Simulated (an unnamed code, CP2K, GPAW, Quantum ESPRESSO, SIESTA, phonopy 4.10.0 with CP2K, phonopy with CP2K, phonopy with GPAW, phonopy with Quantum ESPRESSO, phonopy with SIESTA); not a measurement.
# BeAgI3 (Pm-3m): frozen phonons in the unit cell, part 3 of 3

Is this structure of BeAgI3 (Pm-3m) stable at the zone centre, and do the programs agree?

Quantum ESPRESSO 7.5; DFT LDA, scalar-relativistic, plane waves, JTH PAW pseudopotentials (first level; the others are named where they enter).

So far, highest optical zone-centre mode (no LO-TO term) (cm⁻¹): step 5 (from forces to phonons, Quantum ESPRESSO LDA (own cell)) 120; step 7 (force constants by phonopy, SIESTA LDA TZP) 132; step 10 (force constants by phonopy, GPAW LDA dzp) 145.

The structure was built from a prototype and need not be the compound's stable phase.

## Step 13: Force constants by phonopy, CP2K GFN1-xTB

Level of this step: GFN1-xTB tight binding, periodic (phonopy 4.10.0 with CP2K).

The input, phonons.py:

```python
import numpy as np
import phonopy

ph = phonopy.load('phonopy_disp.yaml', produce_fc=False, is_nac=False)
f = np.load('forces.npy')
ph.forces = f - f.mean(axis=1, keepdims=True)
ph.produce_force_constants()
ph.symmetrize_force_constants()
ph.run_qpoints([[0, 0, 0]])
print('THz', np.round(ph.qpoints.frequencies[0], 3))
ph.set_irreps([0, 0, 0], degeneracy_tolerance=0.05)
ph.show_irreps()
```

Started as:

```sh
$ python phonons.py
```

What it wrote:

```text
THz [-3.179 -3.179 -3.179 -2.567 -2.567 -2.567 -0.     0.     0.     1.396
  1.396  1.396  8.746  8.746  8.746]

-------------------------------
  Irreducible representations
-------------------------------
q-point: [0. 0. 0.]
Point group: m-3m
Point group at q-point: m-3m

Original rotation matrices:

     1         2         3         4         5         6
 --------  --------  --------  --------  --------  --------
  1  0  0  -1  0  0   0 -1  0   0  1  0  -1  0  0   1  0  0
  0  1  0   0 -1  0   1  0  0  -1  0  0   0 -1  0   0  1  0
  0  0  1   0  0 -1   0  0  1   0  0 -1   0  0  1   0  0 -1

     7         8         9        10        11        12
 --------  --------  --------  --------  --------  --------
[...]
13        14        15        16        17        18
 --------  --------  --------  --------  --------  --------
[...]
37        38        39        40        41        42
[...]
43        44        45        46        47        48
[...]
Transformation matrix:

 1.000  0.000  0.000
 0.000  1.000  0.000
[...]
C2        sgd       C3        S6        C4        S4
[...]
C3        S6        C2        sgd       C3        S6
[...]
C4        S4        C3        S6        C4        S4
[...]
C3        S6        C2        sgd       C3        S6
 --------  --------  --------  --------  --------  --------
[...]
C2        sgd       C3        S6        C4        S4
 --------  --------  --------  --------  --------  --------
[...]
0  0 -1   0  0  1   0  0 -1   0  0  1   0  0 -1   0  0  1
  0 -1  0   0  1  0  -1  0  0   1  0  0   0  1  0   0 -1  0

Character table:

  1 (  -3.179): T1u
    ( 3,   0.0) ( 3, 180.0) ( 1,   0.0) ( 1, 180.0) ( 1, 180.0) ( 1,   0.0)
    ( 1,   0.0) ( 1, 180.0) ( 1, 180.0) ( 1,   0.0) ( 1, 180.0) ( 1,   0.0)
    ( 1, 180.0) ( 1,   0.0) ( 1, 180.0) ( 1,   0.0) ( 0,   0.0) ( 0,   0.0)
[...]
4 (  -2.567): T2u
[...]
7 (  -0.000): T1u
[...]
10 (   1.396): T1u
[...]
13 (   8.746): T1u
[...]
( 0,   0.0) ( 0,   0.0) ( 1, 180.0) ( 1,   0.0) ( 0,   0.0) ( 0,   0.0)
    ( 1, 180.0) ( 1,   0.0) ( 0,   0.0) ( 0,   0.0) ( 1,   0.0) ( 1, 180.0)
```

Numbers from this step:

| Item | Value |
| --- | --- |
| highest optical zone-centre mode (no LO-TO term) | 291.7 cm⁻¹ |
| lowest optical zone-centre mode | -106.0 cm⁻¹ |

No LO-TO term; unit eigenvectors of the mass-weighted matrix. The modes at Γ (shares of kinetic energy by element, %) (negative means imaginary):

```
mode  frequency (cm⁻¹)  symmetry  Ag %  Be %  I %
   1            -106.0       T1u    60     4   36
   2            -106.0       T1u    60     4   36
   3            -106.0       T1u    60     4   36
   4             -85.6       T2u     0     0  100
   5             -85.6       T2u     0     0  100
   6             -85.6       T2u     0     0  100
   7               0.0       T1u    22     2   77
   8               0.0       T1u    22     2   77
   9               0.0       T1u    22     2   77
  10              46.6       T1u    18    22   60
  11              46.6       T1u    18    22   60
  12              46.6       T1u    18    22   60
  13             291.7       T1u     0    72   28
  14             291.7       T1u     0    72   28
  15             291.7       T1u     0    72   28
```

Displacements in mode 2 (-106.0 cm⁻¹), the largest set to 1:
```
Ag1  1.00  0.13 -0.15
Be2  0.90  0.12 -0.13
I3  -0.50 -0.07 -0.01
I4  -0.50  0.01  0.07
I5   0.08 -0.07  0.07
```

Displacements in mode 13 (291.7 cm⁻¹), the largest set to 1:
```
Ag1 -0.01  0.00  0.00
Be2  1.00  0.00  0.00
I3   0.04  0.00  0.00
I4   0.04  0.00  0.00
I5  -0.15  0.00  0.00
```

The highest optical mode goes from 120 cm⁻¹ in the first level to 292 cm⁻¹ in the same cell, which was relaxed with LDA and not with GFN1-xTB.

## Step 14: Side by side: Quantum ESPRESSO LDA JTH PAW 50 (own cell) and CP2K GFN1-xTB

Numbers from this step:

| Property | Result |
| --- | --- |
| root-mean-square difference | 108.4 cm⁻¹ |
| largest difference | 172.2 cm⁻¹ |

Optical modes, paired by symmetry label. Frequencies side by side, by row:

```
q (reciprocal lattice)  mode  Quantum ESPRESSO LDA JTH PAW 50 (own cell) (cm⁻¹)  CP2K GFN1-xTB (cm⁻¹)
                 0 0 0     1                                             -175.7                  -106
                 0 0 0     2                                             -175.7                  -106
                 0 0 0     3                                             -175.7                  -106
                 0 0 0     4                                             -75.79                -85.61
                 0 0 0     5                                             -75.79                -85.61
                 0 0 0     6                                             -75.79                -85.61
                 0 0 0     7                                             -64.77                 46.57
                 0 0 0     8                                             -64.77                 46.57
                 0 0 0     9                                             -64.77                 46.57
                 0 0 0    13                                              119.5                 291.7
                 0 0 0    14                                              119.5                 291.7
                 0 0 0    15                                              119.5                 291.7
```

The largest difference on the solved modes is 172.2 cm⁻¹, 98 % of the first level's largest frequency in size, on a mode that goes from 120 to 292 cm⁻¹.

## Step 15: The ladder

Results are set side by side.

Optical modes at the zone centre, no LO-TO term. Levels:

```
                                     level  volume (Å³/atom)  highest (cm⁻¹)  median (cm⁻¹)  lowest optical (cm⁻¹)  imaginary modes
Quantum ESPRESSO LDA JTH PAW 50 (own cell)             27.29           119.5          -70.3                 -175.7                9
                            SIESTA LDA TZP             27.29           131.6          -68.4                 -114.5                9
                              GPAW LDA dzp             27.29           144.9          -73.1                 -158.3                9
                             CP2K GFN1-xTB             27.29           291.7          -19.5                   -106                6
```

The highest mode spans 119.5 to 291.7 cm⁻¹ over the rows.

## Step 16: Outcome

| Property | Result |
| --- | --- |
| space group after relaxation | Pm-3m |
| highest and lowest optical mode, Quantum ESPRESSO LDA JTH PAW 50 (own cell) | 120 and -176 cm⁻¹ |
| highest and lowest optical mode, SIESTA LDA TZP | 132 and -114 cm⁻¹ |
| highest and lowest optical mode, GPAW LDA dzp | 145 and -158 cm⁻¹ |
| highest and lowest optical mode, CP2K GFN1-xTB | 292 and -106 cm⁻¹ |
| highest optical zone-centre mode (no LO-TO term) (first level) | 119.5 cm⁻¹ |

With Quantum ESPRESSO LDA the optical modes of BeAgI3 at the zone centre run from 176i to 120 cm⁻¹, so the structure is a saddle point at this level. In the first level's cell, GPAW LDA dzp misses Quantum ESPRESSO LDA JTH PAW 50 by 8.9 %, and CP2K GFN1-xTB, the farthest, misses it by 62 % of its largest frequency in size (root mean square). Of the further levels SIESTA LDA TZP and GPAW LDA dzp stand closest, 13 % apart by the same measure. Imaginary modes count as negative numbers here; near zero a small change of the force constants moves a frequency far, so these shares overstate differences in soft modes and another measure could rank the levels otherwise. The forces of GPAW LDA dzp don't sum to zero, a ripple of the grid, which takes part in the differences above. Every level has imaginary modes at the zone centre, so this structure is a saddle point. Fitted and semiempirical models are trusted only near the systems that they were fitted to. These are harmonic frequencies at zero temperature: anharmonic shifts and linewidths and thermal expansion are left out. Spin-orbit coupling is left out, which can matter for the heavy elements here. In a metal the frequencies hang on the k mesh and the smearing, most of all near Kohn anomalies. The unnamed code's run uses PAW files made for PBE under another functional. The structure is a hypothetical one, built on a prototype. The electrons are smeared by 0.0999611 and 0.1 eV in the forces, which acts like an electron temperature; in a metal or semimetal, modes can move by several per cent with it and with the k mesh.

Wall times in the study that this comes from, which may hold more runs than are used here (BeAgI3, 5 atoms), on shared hosts:

| program | run | level | k-mesh | cutoff | basis | supercell | hardware | wall time |
| --- | --- | --- | --- | --- | --- | --- | --- | --- |
| unnamed code | SCF | LDA | 4×4×4 | 420 eV | – | – | 4 threads of Arm Neoverse V1 | 1.9 s |

[Host names and launcher messages were left out of these logs when they were recorded.]

[Logs are printed without paths, hosts, clocks, repeated set-up lines and the standing remarks that a program may print on its own settings, such as how far it seeks lower states.]

[Hosts, paths, dates, database ids (printed as entryN), source tags and the programs' standing remarks are cut or masked in the printed files.]
